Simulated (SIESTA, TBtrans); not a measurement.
# Green-function transport: 21 atomic layers of CdS(001), S-terminated, between Ag(100) leads (relaxed at zero bias, lead layers held), part 3 of 3

Aim: how much does the transmission of 21 atomic layers of CdS(001), S-terminated, between Ag(100) leads (relaxed at zero bias, lead layers held) hang on the level of theory, and what does each level cost? The current runs along the third cell vector; the first and last atoms are layers of the leads.

SIESTA 5.4.2 and TBtrans 5.4.2; PBE, numerical atomic orbitals (DZP), PseudoDojo norm-conserving files converted to PSML; other levels are named step by step (the session's first sound run).

So far, conductance (G₀): step 5 (transmission at zero bias, case PBE, DZP, periodic) 0.00117. Also open channels of the lead: step 5 1.83.

## Step 7: Transmission at zero bias, case basis SZP

This step: PBE, numerical atomic orbitals (SZP), PseudoDojo norm-conserving files converted to PSML; Hamiltonian of the periodic cell between leads' self-energies (TBtrans 5.4.2).

Contents of TBT.fdf:

```
TS.Voltage 0 eV
TBT.HS DEV.TSHS
%block TBT.k
  8 0 0 0.0
  0 8 0 0.0
  0 0 1 0.0
%endblock TBT.k
%block TBT.Contour.line
  from -1.02 eV to 1.02 eV
  delta 0.04 eV
  method mid-rule
%endblock TBT.Contour.line
TBT.T.Bulk true
TBT.DOS.Gf true
TBT.T.Eig 3
TBT.Elecs.Eta 0.0001 eV
%include DEV.fdf
```

Command:

```bash
> OMP_NUM_THREADS=1 mpirun -n 4 tbtrans TBT.fdf > szp.tbt0.out
```

Log:

```text
[set-up: chosen lines alone; mixer, timer, moment and ruler lines and repeats of a warning are left out throughout]
                           *  WELCOME TO TBtrans  *
reinit: Reading from file TBT.fdf
reinit: System Label: DEV
tbt: Number of transport k-points = 34
tbt: Electronic temperature (reference)             =  300.0000 K
tbt: No applied bias
tbt:           >> Electrodes <<
tbt: >> Left
tbt:   Chemical shift                               =    0.000000 eV
tbt:   Electronic temperature                       =  300.000000 K
[...]
tbt:   Electronic temperature                       =  300.000000 K
tbt:   Electrode self-energy imaginary Eta          =  0.1000E-03 eV
ts:              >> TBtrans contour <<
 Left principal cell is perfect!
 Right principal cell is perfect!
Region (31): [A]-device
  [ 9 -- 39 ]
  [ 1 -- 8 ]
  [ 9 -- 14 ]
  [ 40 -- 47 ]
  [ 33 -- 39 ]
Region (7): [TRI] device region
tbt: [memory] sum of electrode and sparse: 7.933 MB
tbt: Estimated file size of DEV.TBT.nc: 3.798 MB
[...]
Currents (ensure entire Fermi function window):
Left -> Right, V [V] / I [A]:  0.00000     V /  0.00000     A
Left -> Right, V [V] / P [W]:  0.00000     V /  0.00000     W
```

It took 60 s on 4 MPI ranks of Arm Neoverse V1, shared host; peak memory 0.2 GiB.

Numbers from this step:

```yaml
transmission_at_the_fermi_level: 6.83e-5
conductance: 7.42e-5 G₀
conductance_per_area: 3.34e10 S/m²
thermopower: -56.08 μV/K
```

One spin. Transmission against energy, zero at the Fermi level:

energy (eV), log10 transmission and a bar from the least value:
```
   -1.000       -4.2 #####
   -0.960       -4.3 ####
   -0.880       -4.5 ###
   -0.840       -4.5 ##
   -0.800       -4.6 ##
   -0.720       -4.7 #
   -0.680       -4.7 #
   -0.640       -4.8 
   -0.560       -4.8 
   -0.520       -4.8 
   -0.440       -4.8 
   -0.400       -4.8 
   -0.360       -4.8 
   -0.280       -4.7 #
   -0.240       -4.6 #
   -0.200       -4.6 ##
   -0.120       -4.5 ###
   -0.080       -4.4 ####
   -0.040       -4.3 ####
    0.000       -4.2 #####
    0.040       -4.0 ######
    0.080       -3.9 #######
    0.120       -3.7 #########
    0.200       -3.4 ############
    0.240       -3.1 ##############
    0.280       -2.8 ################
    0.360       -2.1 #######################
    0.400       -1.8 #########################
    0.440       -1.9 ########################
    0.520       -2.2 #####################
    0.560       -2.3 #####################
    0.640       -2.3 ####################
    0.680       -2.3 #####################
    0.720       -2.2 ######################
    0.800       -1.9 ########################
    0.840       -1.8 #########################
    0.880       -1.5 ###########################
    0.920       -1.2 ##############################
    0.960       -1.5 ###########################
    1.000       -1.6 ##########################
```

The conductance is 7.4e-5 G0, 0.063 times that of the case PBE, DZP, periodic. At the Fermi level one eigenchannel carries it, with T = 6.8e-5 (means over the transverse mesh). The thermopower is negative, since T(E) rises through the Fermi level. A single transverse k-point gives 100 % of T at the Fermi level, so the value hangs on the mesh. Per area that is a resistance of 30.0 Ω µm².

## Step 8: Levels compared

This step: transmission of one junction over levels of basis, functional and code, with cost (SIESTA post-processed).

The levels are set side by side. They share one geometry, unless a row names other leads, so they differ by the settings that each row names.

Times from shared hosts. Ladder, by row:

| level | program | T at E_F, sum over listed spins | conductance (G0) | r.m.s. of T(E) from the first row | core-minutes, all zero-bias steps |
| --- | --- | --- | --- | --- | --- |
| PBE, DZP, periodic | TBtrans | 8.82e-4 | 0.001171 | 0 | 62.61 |
| basis SZP | TBtrans | 6.83e-5 | 7.42e-5 | 0.01407 | 24.25 |

1e-10 stands for smaller values and for energies where a level's lead has no channel. Table of transmission by energy, zero at the Fermi level:

| energy (eV) | PBE, DZP, periodic | basis SZP |
| --- | --- | --- |
| -1.000 | 2.0e-4 | 6.3e-5 |
| -0.920 | 1.3e-4 | 4.1e-5 |
| -0.880 | 1.1e-4 | 3.4e-5 |
| -0.800 | 7.8e-5 | 2.5e-5 |
| -0.720 | 6.3e-5 | 2.0e-5 |
| -0.640 | 5.6e-5 | 1.7e-5 |
| -0.600 | 5.5e-5 | 1.6e-5 |
| -0.520 | 5.5e-5 | 1.6e-5 |
| -0.440 | 6.1e-5 | 1.6e-5 |
| -0.360 | 7.4e-5 | 1.7e-5 |
| -0.320 | 8.5e-5 | 1.8e-5 |
| -0.240 | 1.2e-4 | 2.2e-5 |
| -0.160 | 1.9e-4 | 3.0e-5 |
| -0.120 | 2.6e-4 | 3.5e-5 |
| -0.040 | 5.5e-4 | 5.3e-5 |
| 0.000 | 8.8e-4 | 6.8e-5 |
| 0.040 | 0.00153 | 9.1e-5 |
| 0.120 | 0.00618 | 1.8e-4 |
| 0.160 | 0.0124 | 2.7e-4 |
| 0.200 | 0.0155 | 4.4e-4 |
| 0.240 | 0.0119 | 7.7e-4 |
| 0.320 | 0.00677 | 0.00336 |
| 0.360 | 0.00602 | 0.00843 |
| 0.440 | 0.00629 | 0.0122 |
| 0.520 | 0.00877 | 0.00565 |
| 0.600 | 0.0139 | 0.00453 |
| 0.640 | 0.0171 | 0.00475 |
| 0.720 | 0.0678 | 0.00671 |
| 0.800 | 0.0273 | 0.0120 |
| 0.880 | 0.0331 | 0.0334 |
| 0.920 | 0.0456 | 0.0676 |
| 1.000 | 0.0717 | 0.0237 |

## Step 9: Summary of results

```json
{"conductance, PBE, DZP, periodic": "0.00117 G₀", "conductance, basis SZP": "7.4e-5 G₀", "largest force component left on a free atom in the relaxation shown, at its settings": "0.0798 eV/Å"}
```

What this shows: The conductance is 0.00117 G0 by PBE, DZP, periodic and spans 7.4e-5 (basis SZP) to 0.00117 G0 (PBE, DZP, periodic) over the 2 levels of the ladder counted here; side tests aren't counted. So the choice decides the result. In the case PBE, DZP, periodic the junction passes 0.064 % of what the lead's channels allow, which is tunnelling. Among rungs that give a conductance the cost spans 24 to 63 core-minutes on shared hosts, where costs within about 30 % count as alike and the number of cycles enters too; no other level comes within 10 % of the conductance by PBE, DZP, periodic. The transverse mesh and the energy step were not refined, so the conductance is not shown to be converged. The barrier is strained to the lead's lattice, with one termination and registry; semilocal functionals give it too small a gap. Of the session's 8 records, 1 is not shown: repeated electrode runs and relaxations, cycles of the same form as earlier ones, some side tests of settings, or summaries that rest on unsound runs.

[Logs are printed without paths, hosts, clocks, repeated set-up lines and the standing remarks that a program may print on its own settings, such as how far it seeks lower states.]

[Hosts, paths, dates, database ids (printed as entryN), source tags and the programs' standing remarks are cut or masked in the printed files.]

[The hand estimate by Mott's formula is printed only where it lies within 25 % of the full integral.]
